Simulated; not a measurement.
# Black phosphorene bilayer (AB) in a perpendicular field, part 2 of 3

What dipole does a perpendicular field induce in the black phosphorene bilayer (AB)? A positive field points along +c.

Plane-wave DFT, PBEsol-D3(BJ), built-in PAW (the session's first sound run).

So far. Step 2 (Relaxation): The lattice constant a goes from 4.620 to 3.995 Å.

**3. Single point, field 0**

A sawtooth potential applies the field, turning back in the middle of the vacuum. With the dipole correction the typed value is the field outside the slab. The induced dipole is small, so the SCF threshold is tight.

The cell differs from the one that the last finished run ended in (c 39.160 → 25.118 Å).

input.yaml

```yaml
crystal:
  lattice:
    - [3.994887597, 0.0, 0.0]
    - [0.0, 3.3142742506, 0.0]
    - [0.0, 0.0, 25.1175694795]
  atoms:
    - { symbol: P, position: [0.0661769463, 0.0, 0.358314924] }
    - { symbol: P, position: [0.434726893, 0.5, 0.3583328229] }
    - { symbol: P, position: [0.9365578339, 0.0, 0.4452919715] }
    - { symbol: P, position: [0.564470854, 0.5, 0.4453139399] }
    - { symbol: P, position: [0.0634421661, 0.5, 0.5547080285] }
    - { symbol: P, position: [0.435529146, 0.0, 0.5546860601] }
    - { symbol: P, position: [0.9338230537, 0.5, 0.641685076] }
    - { symbol: P, position: [0.565273107, 0.0, 0.6416671771] }
kpoints:
  mp_grid: { grid: [10, 14, 1] }
  band_path:
    path:
      - [0, 0, 0]
      - [0.5, 0, 0]
      - [0.5, 0.5, 0]
      - [0, 0, 0]
      - [0, 0.5, 0]
      - [0.5, 0.5, 0]
    npoints: 16
hamiltonian:
  xc: pbesol
  dispersion: d3bj
scf:
  occupations: { method: fermi_dirac, width: 0.05 }
  convergence: { dr2_threshold: 1.0e-10 }
efield:
  axis: 3
  dipole_correction: true
  ramp_position: 0.97
  ramp_width: 0.06
  amplitude: 0
output:
  dos: { projected: true, e_range: [-6, 5] }
  bader: true
  write_potential: true
  write_density: true
  volumetric_format: npy
  elf: true
```

Started as:

```bash
> dft run input.yaml --threads 2 --pin off --max-ram 3072MiB --backend cpu --events-out ev --progress --plain --runs-dir out
```

Numbers of over 12 decimals in the logs are rounded to 6 here.

The log of the run:

```text
[...]
Crystal: 8 atoms, lattice volume = 332.560 Å³
Basis set: ecut = 420 eV, 6533 PW (Γ)
Bands: 28, of which v1, the nominal top of the filled ones, is band 20 counted from 1 (19 counted from 0)
Symmetry: 2 space group operations
k-points: 48 of 140 (time reversal used)
[...]
SCF iter   1: F=—  HF=-5922.068699 eV  |F-HF|=—  |Δ(HF+E_count)|=         —  Δρ=2.81e-3  dr2=3.88e-2  ethr=1.77e-3  p=0.000 e·Å  D=7.41e-14 V/Å  ΔV_dip=-0.00 eV  dr2_dipole=3.01e-9  V_vac-E_F(+/−)=4.21/4.21 eV  ⟨swp⟩=10.5  Hψ=9767  notcnv=0  defer=1
efield: sawtooth ramp at fractional position 0.9700 (set: `efield.ramp_position`, or a place that a band, a saddle search or an elastic batch's reference lends), width 0.0600; the density the first Hamiltonian is built on has a dipole p = 0.000 e·Å; the dipole correction subtracts the counter field D = 7.41e-14 V/Å, which shifts the + side's vacuum level by -0.00 eV against the − side's; the planar-averaged density in the ramp window peaks in size at 3.8e-6 e/Å³
[...]
SCF iter   2: F=—  HF=-5922.076787 eV  |F-HF|=—  |Δ(HF+E_count)|=   8.09e-3  Δρ=1.69e-3  dr2=7.65e-2  ethr=9.71e-5  p=-0.000 e·Å  D=-1.24e-5 V/Å  ΔV_dip=0.00 eV  dr2_dipole=1.94e-8  V_vac-E_F(+/−)=4.52/4.52 eV  ⟨swp⟩=3.3  Hψ=3284  notcnv=0  defer=86
[...]
SCF iter  10: F=-5922.066171 eV  HF=-5922.066171 eV  |F-HF|=9.09e-13  |Δ(HF+E_count)|=  2.35e-10  Δρ=5.56e-8  dr2=1.73e-11  ethr=1.00e-12  p=-0.000 e·Å  D=-6.54e-8 V/Å  ΔV_dip=0.00 eV  dr2_dipole=5.30e-13  V_vac-E_F(+/−)=4.43/4.43 eV  ⟨swp⟩=8.4  Hψ=6146  notcnv=0
SCF 1 converged in 10 iterations: F = -5922.066171 eV  dr2 = 1.73e-11
[...]
NSCF: frozen V_eff on 81 k-points
efield: sawtooth ramp at fractional position 0.9700 (kept from the solve that this one continues, or follows in the run), width 0.0600; the density the first Hamiltonian is built on has a dipole p = -0.000 e·Å; the dipole correction subtracts the counter field D = -6.54e-8 V/Å, which shifts the + side's vacuum level by +0.00 eV against the − side's; the planar-averaged density in the ramp window peaks in size at 5.4e-8 e/Å³
WARN: The output density's exchange-correlation potential varies sharply where the density is thin. Do not read a vacuum level from v_tot or v_xc, or from such a field of the output density. On a cell that repeats whose density bears no net charge and no dipole along the vacuum's axis use v_es (v_loc + v_h of the components); under efield.dipole_correction with no amplitude use v_es + v_field, which holds any externa [...]
SCF converged after 10 iterations
Free energy (F): -5922.066171 eV
[...]
Internal energy: -5922.060461 eV  (E = F + TS)
E sigma→0 (E₀):  -5922.063316 eV
Entropy (-TS):   -0.005711 eV (-0.714 meV/atom)
Fermi energy:    1.031397 eV
Dipole field:    D = 0.000001 V/Å  (p = 0.000001 e·Å, saw-weighted, corrected)
Work function:   Φ+ = 4.4294 eV   Φ− = 4.4294 eV
Levels:          The Fermi level and band energies are counted from a zero that moves with the ramp; work functions are not
[...]
--- Band table (eV; the first three rows and the last of 48) ---
  k-point 0: bands = [... 16 lower, -1.5824, -1.1955, 0.2589, 0.7106, 1.3752, 1.5473, 2.0841, 2.1053, ... 4 higher]
  k-point 1: bands = [... 16 lower, -1.6344, -1.5274, 0.3413, 0.7686, 1.3002, 2.0434, 2.1566, 2.5221, ... 4 higher]
  k-point 2: bands = [... 16 lower, -1.6111, -1.5669, 0.3701, 0.9411, 0.9693, 2.2995, 3.2726, 3.2866, ... 4 higher]
  k-point 47: bands = [... 16 lower, -1.3554, -1.3554, -1.3496, -1.3496, 2.9589, 2.9589, 2.9641, 2.9641, ... 4 higher]
--- Bader charges: 8 sites ---
  site symbol  charge [e]  shift [e]
     0      P     -0.0028     0.0000
     1      P     -0.0031     0.0000
     2      P      0.0029     0.0000
     3      P      0.0030     0.0000
     4      P      0.0028     0.0000
     5      P      0.0030     0.0000
     6      P     -0.0028     0.0000
     7      P     -0.0031     0.0000
  estimated error of the sums over rays = 3.7e-4 e
```

Wall time 1.8 min (2 threads of Intel Xeon Platinum 8375C at 2.90GHz (Ice Lake), shared host); peak memory 0.82 GiB.

In the SCF lines HF is the Harris–Foulkes energy and dr2 the Hartree energy of the density residual, in eV; the loop may stop once dr2 is under the threshold and the program's other checks hold. Hψ counts applications of the Hamiltonian.

This step gave:

| Property | Result |
| --- | --- |
| energy at zero smearing | -5922.0633 eV |
| work function, upper face | 4.429 eV |
| dipole along the normal | 1.28e-6 e·Å |

Running mean over a fixed 2.7 Å (it still follows the layers) of the planar mean; the ramp of the sawtooth is left out. Electron's electrostatic potential energy less the Fermi level against z:

z (Å), electron's electrostatic potential energy less the Fermi level (eV) and a bar from the least value:
```
        4        4.4 ##############################
        5        4.4 ##############################
        6        4.4 ##############################
        7        3.3 ############################
        8       -3.6 ##############
        9       -6.9 #######
       10      -10.4 
       11       -7.4 ######
       12       -6.2 #########
       13       -6.0 #########
       14       -7.2 #######
       15      -10.4 
       16       -7.1 #######
       17       -4.4 ############
       18        2.9 ###########################
       19        4.3 ##############################
       20        4.4 ##############################
       21        4.4 ##############################
       22        4.4 ##############################
```

The density of states has structure finer than the step of the table below, so its rows give means over 0.25 eV, whole bins alone (the curve runs from -6 to 1.44 eV). Peaks (eV: height): -5.610: 5.26, -5.260: 4.99, -3.880: 6.12, -2.970: 5.81, -2.750: 4.44, -2.470: 5.70, -2.140: 6.96.

Density of states against energy, zero at the Fermi level; means over each step:

```csv
energy (eV),density of states (states/eV a cell)
-5.75,4.33
-5.50,4.45
-5.25,4.36
-5.00,3.89
-4.75,3.78
-4.50,3.36
-4.25,3.97
-4.00,4.29
-3.75,3.92
-3.50,3.61
-3.25,4.91
-3.00,4.96
-2.75,3.43
-2.50,4.96
-2.25,4.22
-2.00,4.83
-1.75,3.46
-1.50,3.12
-1.25,3.31
-1.00,2.85
-0.75,1.71
-0.50,1.31
-0.25,0.982
0.00,0.372
0.25,1.20
0.50,2.01
0.75,2.43
1.00,2.79
1.25,3.78
```

Projected DOS per atom over height of the atomic layer and energy from the Fermi level. Layers: P2 P2 P2 P2 from below.

Ten even steps from '_' (0.054 states/eV) to '@' (0.649 states/eV), each cell a mean:
```
++****++
========
::----::
..::::..
________
........
::::::::
++++++++
++++++++
********
%%%%%%%%
@@####@@
********
@@@@@@@@
##****##
########
##****##
**++++**
##****##
########
%%%%%%%%
**####**
```
Columns: height of the atomic layer (Å) from 9.00 to 16.1 (not evenly spaced); rows upwards: energy from the Fermi level (eV) from -5.96 to 1.42.

Electronic bands along the path, in eV, zero at the Fermi level:

```csv
point,band 17,band 18,band 19,band 20,band 21,band 22,band 23,band 24
Γ,-2.61,-2.23,-0.77,-0.32,0.34,0.52,1.05,1.07
halfway,-2.19,-1.22,-0.52,-0.46,0.53,1.49,1.62,1.71
X,-0.93,-0.93,-0.62,-0.62,1.44,1.45,1.62,1.62
halfway,-2.59,-2.59,-1.74,-1.74,1.98,1.98,3.41,3.41
S,-2.39,-2.39,-2.38,-2.38,1.93,1.93,1.93,1.93
halfway,-2.39,-2.11,-1.61,-1.09,0.97,1.03,1.76,2.09
Γ,-2.61,-2.23,-0.77,-0.32,0.34,0.52,1.05,1.07
halfway,-2.44,-2.26,-0.99,-0.95,0.36,0.78,1.34,1.75
Y,-2.67,-2.67,-2.28,-2.28,0.55,0.55,0.86,0.86
halfway,-2.66,-2.66,-1.96,-1.96,1.83,1.83,2.01,2.01
S,-2.39,-2.39,-2.38,-2.38,1.93,1.93,1.93,1.93
```

Valence density in the ca plane at fractional y = 0.000, with atoms of P within 0.2 Å of it. It is the smooth field of the valence electrons, not physical close to the nuclei.

Ten even steps from '0' (0.00 e/Å³) to '9' (0.78 e/Å³), each cell a mean:
```
00000001379888893157310011001122100000000000
00000000135544476575210111112354310000000000
00000000011211246753111233224677631000000000
00000000001111123321113687667733752000000000
00000000001110011111126965999823862000000000
00000000012221101110126712888888841000000000
00000000124542111111114756754455420000000000
00000000257775323332112466521122100000000000
00000001474268667874211233211111000000000000
00000001485169997587311111110111100000000000
```
Columns run along c (16.0 Å, from fractional 0.20 to 0.84 of the cell), rows up along a (4.0 Å). Atoms in or near the plane, at fractional coordinates: P at (0.36, 0.07), P at (0.45, 0.94), P at (0.55, 0.44), P at (0.64, 0.57).

ELF in the ca plane at fractional y = 0.000, with atoms of P within 0.2 Å of it. It is the smooth field of the valence electrons, not physical close to the nuclei.

Ten even steps from '0' (0.00) to '9' (0.96), each cell a mean:
```
00000268999678870028720000001222100000000000
00000025899876662146410111112455421000000000
00000001234422346654113676435544654200000000
00000000000000124421038998877400587521000000
00000000000100001110169842799501799741000000
00000000012221000000158500488868999731000000
00000001234553111110036522566689986310000000
00000013565455445775113566532234421000000000
00000147871027778999511234310000000000000000
00001368993038984279720011100000000000000000
```
Columns run along c (16.0 Å, from fractional 0.20 to 0.84 of the cell), rows up along a (4.0 Å). Atoms in or near the plane, at fractional coordinates: P at (0.36, 0.07), P at (0.45, 0.94), P at (0.55, 0.44), P at (0.64, 0.57).

Electrostatic potential energy in the ca plane at fractional y = 0.000, with atoms of P within 0.2 Å of it. With pseudopotentials it is smooth inside the atoms' cores, unlike the true potential.

Values in eV, 6 rows by 16 columns, each cell a mean:
```
  5   5   5 -11 -21 -23 -59  -3   4   3   2   0   4   5   5   5
  5   5   5   3   2  -4 -16   1   1  -1 -11 -30   1   5   5   5
  5   5   5   4   3   3   2   3 -24 -33 -28 -59  -2   5   5   5
  5   5   5   1   0   3   3   3 -38 -47 -10 -24   3   5   5   5
  5   5   4 -16 -26   0  -1   3  -9 -13   2   2   5   5   5   5
  5   5   4 -36 -52 -16 -42   0   2   2   3   3   5   5   5   5
```
Columns run along c (16.0 Å, from fractional 0.20 to 0.84 of the cell; values clipped at the 3rd and 97th percentile), rows up along a (4.0 Å). Atoms in or near the plane, at fractional coordinates: P at (0.36, 0.07), P at (0.45, 0.94), P at (0.55, 0.44), P at (0.64, 0.57).

The work function of the upper face is 4.43 eV.

**4. Atoms held, field 0.1 V/Å**

input.yaml: that of step 3 with these lines changed.

```diff
@@ -36,6 +36,4 @@
   ramp_width: 0.06
-  amplitude: 0
+  amplitude: 0.1
 output:
-  dos: { projected: true, e_range: [-6, 5] }
-  bader: true
   write_potential: true
@@ -43,2 +41 @@
   volumetric_format: npy
-  elf: true
```

The log of the run:

```text
[...]
Crystal: 8 atoms, lattice volume = 332.560 Å³
Basis set: ecut = 420 eV, 6533 PW (Γ)
Bands: 28, of which v1, the nominal top of the filled ones, is band 20 counted from 1 (19 counted from 0)
Symmetry: 2 space group operations
k-points: 48 of 140 (time reversal used)
[...]
k-point 0: bands = [... 16 lower, -1.5830, -1.1959, 0.2583, 0.7097, 1.3748, 1.5467, 2.0837, 2.1047, ... 4 higher]
  k-point 1: bands = [... 16 lower, -1.6353, -1.5275, 0.3407, 0.7678, 1.2998, 2.0428, 2.1560, 2.5217, ... 4 higher]
  k-point 2: bands = [... 16 lower, -1.6115, -1.5670, 0.3695, 0.9402, 0.9689, 2.2990, 3.2720, 3.2859, ... 4 higher]
  k-point 47: bands = [... 16 lower, -1.3635, -1.3620, -1.3440, -1.3425, 2.9499, 2.9513, 2.9706, 2.9720, ... 4 higher]
[key lines of the parts left out:]
SCF converged after 12 iterations
Free energy (F): -5922.069700 eV
Fermi energy:    1.030942 eV
Dipole field:    D = 0.038406 V/Å  (p = 0.070584 e·Å, saw-weighted, corrected)
```

Run time: 58 s. Hardware: 2 threads; peak memory 0.78 GiB.

The dipole is 0.0706 e·Å.

**5. Single point, field -0.1 V/Å**

input.yaml: that of step 4 with these lines changed.

```diff
@@ -36,3 +36,3 @@
   ramp_width: 0.06
-  amplitude: 0.1
+  amplitude: -0.1
 output:
```

The log of the run:

```text
[...]
Crystal: 8 atoms, lattice volume = 332.560 Å³
Basis set: ecut = 420 eV, 6533 PW (Γ)
Bands: 28, of which v1, the nominal top of the filled ones, is band 20 counted from 1 (19 counted from 0)
Symmetry: 2 space group operations
k-points: 48 of 140 (time reversal used)
[...]
k-point 0: bands = [... 16 lower, -1.5830, -1.1959, 0.2583, 0.7097, 1.3748, 1.5467, 2.0837, 2.1047, ... 4 higher]
  k-point 1: bands = [... 16 lower, -1.6353, -1.5275, 0.3407, 0.7678, 1.2998, 2.0428, 2.1560, 2.5217, ... 4 higher]
  k-point 2: bands = [... 16 lower, -1.6115, -1.5670, 0.3695, 0.9402, 0.9689, 2.2990, 3.2720, 3.2859, ... 4 higher]
  k-point 47: bands = [... 16 lower, -1.3635, -1.3620, -1.3440, -1.3425, 2.9499, 2.9513, 2.9706, 2.9720, ... 4 higher]
[key lines of the parts left out:]
SCF converged after 12 iterations
Free energy (F): -5922.069700 eV
Fermi energy:    1.030942 eV
Dipole field:    D = -0.038406 V/Å  (p = -0.070584 e·Å, saw-weighted, corrected)
```

Wall time 58 s (2 threads); peak memory 0.83 GiB; 1.8 min of CPU time.

The dipole is -0.0706 e·Å.

**6. Atoms held, field 0.5 V/Å**

input.yaml: that of step 5 with these lines changed.

```diff
@@ -36,3 +36,3 @@
   ramp_width: 0.06
-  amplitude: -0.1
+  amplitude: 0.5
 output:
```

The log of the run:

```text
[...]
Crystal: 8 atoms, lattice volume = 332.560 Å³
Basis set: ecut = 420 eV, 6533 PW (Γ)
Bands: 28, of which v1, the nominal top of the filled ones, is band 20 counted from 1 (19 counted from 0)
Symmetry: 2 space group operations
k-points: 48 of 140 (time reversal used)
[...]
k-point 0: bands = [... 16 lower, -1.5993, -1.2055, 0.2439, 0.6884, 1.3632, 1.5320, 2.0724, 2.0892, ... 4 higher]
  k-point 1: bands = [... 16 lower, -1.6580, -1.5306, 0.3262, 0.7464, 1.2890, 2.0274, 2.1407, 2.5106, ... 4 higher]
  k-point 2: bands = [... 16 lower, -1.6218, -1.5709, 0.3538, 0.9190, 0.9594, 2.2842, 3.2560, 3.2661, ... 4 higher]
  k-point 47: bands = [... 16 lower, -1.4131, -1.4115, -1.3198, -1.3182, 2.8963, 2.8978, 2.9968, 2.9983, ... 4 higher]
[key lines of the parts left out:]
SCF converged after 12 iterations
Free energy (F): -5922.154466 eV
Fermi energy:    1.019301 eV
Dipole field:    D = 0.192338 V/Å  (p = 0.353488 e·Å, saw-weighted, corrected)
```

The job ended after 49 s (2 threads; peak memory 0.82 GiB).

The dipole is 0.353 e·Å.

**7. Single point, field -0.3 V/Å**

input.yaml: that of step 6 with these lines changed.

```diff
@@ -36,4 +36,6 @@
   ramp_width: 0.06
-  amplitude: 0.5
+  amplitude: -0.3
 output:
+  dos: { projected: true, e_range: [-6, 5] }
+  bader: true
   write_potential: true
@@ -41 +43,2 @@
   volumetric_format: npy
+  elf: true
```

The log of the run:

```text
[...]
Crystal: 8 atoms, lattice volume = 332.560 Å³
Basis set: ecut = 420 eV, 6533 PW (Γ)
Bands: 28, of which v1, the nominal top of the filled ones, is band 20 counted from 1 (19 counted from 0)
Symmetry: 2 space group operations
k-points: 48 of 140 (time reversal used)
[...]
--- Bader charges: 8 sites ---
  site symbol  charge [e]  shift [e]
     0      P      0.0088     0.0001
     1      P      0.0086     0.0001
     2      P      0.0008     0.0001
     3      P      0.0009     0.0001
     4      P      0.0049     0.0000
     5      P      0.0051     0.0000
     6      P     -0.0145     0.0000
     7      P     -0.0147     0.0000
  estimated error of the sums over rays = 3.8e-4 e
[key lines of the parts left out:]
SCF converged after 12 iterations
Free energy (F): -5922.097940 eV
Fermi energy:    1.027200 eV
Dipole field:    D = -0.115275 V/Å  (p = -0.211858 e·Å, saw-weighted, corrected)
```

It took 2.1 min on 2 threads; peak memory 0.83 GiB; 4.2 min of CPU time.

The dipole is -0.212 e·Å.

**8. Response, atoms held**

This step: plane-wave DFT, PBEsol-D3(BJ), built-in PAW; response to a field along the normal, atoms held.

The dipoles give the slope, and the difference of two potentials shows where the field is screened.

Numbers from this step:

```
equivalent conductor thickness p/(ε₀AE) : 9.647 Å
distance between the outer atoms        : 7.118 Å
```

Dipole of the cell against applied field:

```csv
applied field (V/Å),dipole of the cell (e·Å)
-0.300,-0.212
-0.100,-0.0706
0.000,1.3e-6
0.100,0.0706
0.500,0.353
```

Local field over the applied field, running mean. From the potentials at -0.1 and 0.1 V/Å; running mean over 2.5 Å. Table of local field over applied field by z:

```csv
z (Å),local field over applied field
4.5,0.997
5.0,0.993
5.5,0.981
6.0,0.950
6.5,0.877
7.0,0.741
7.5,0.558
8.0,0.379
8.5,0.217
9.0,0.0919
9.5,0.0354
10.0,0.0284
10.5,0.0199
11.0,0.0196
11.5,0.0317
12.0,0.0347
12.5,0.0297
13.0,0.0334
13.5,0.0338
14.0,0.0221
14.5,0.0181
15.0,0.0271
15.5,0.0317
16.0,0.0719
16.5,0.183
17.0,0.339
17.5,0.514
18.0,0.701
18.5,0.851
19.0,0.938
19.5,0.976
20.0,0.991
20.5,0.997
21.0,0.999
```

The induced electron density oscillates, so the rows of the table below give means over windows of 1 Å about each position, cut where the curve ends. Its maxima inside the range that stand out by 2 % of the span (Å: e/Å³ per V/Å): 8.0: 0.00398, 9.5: 5.7e-4, 11.2: 5.6e-4, 13.1: 6.6e-4, 14.8: 4.2e-4, 16.2: 5.7e-4. Its minima: 8.9: -5.7e-4, 10.3: -4.2e-4, 12.0: -6.6e-4, 14.0: -5.6e-4, 15.6: -5.7e-4, 17.2: -0.00398.

Electrons, planar mean, per unit field. Induced electron density against z; means over each step:

```csv
z (Å),induced electron density (e/Å³ per V/Å)
5,3.9e-5
6,2.8e-4
7,0.00166
8,0.00329
9,5.5e-5
10,2.5e-5
11,2.0e-4
12,-4.3e-4
13,4.1e-4
14,-2.3e-4
15,7.8e-5
16,-2.2e-5
17,-0.00300
18,-0.00197
19,-3.5e-4
20,-4.9e-5
21,-9.0e-6
```

By hand: between -0.1 and 0.1 V/Å the dipole changes by 0.1412 e·Å, a slope of 0.7058 e·Å²/V. A perfect conductor of thickness t has p = ε₀AEt, so t = 180.95 × 0.7058 / 13.240 = 9.65 Å (e/ε₀ = 180.95 V·Å, A in Å²).

The induced dipole is that of a conductor 9.65 Å thick.

(Part 2 of 3 ends here.)

[Logs are printed without paths, hosts, clocks, repeated set-up lines and the standing remarks that a program may print on its own settings, such as how far it seeks lower states.]

[Hosts, paths, dates, database ids (printed as entryN), source tags and the programs' standing remarks are cut or masked in the printed files.]

[Maps of the electrostatic potential energy from the program leave out the sawtooth potential of an applied field or a dipole correction, so their vacuum need not be flat; planar profiles and work functions include it.]
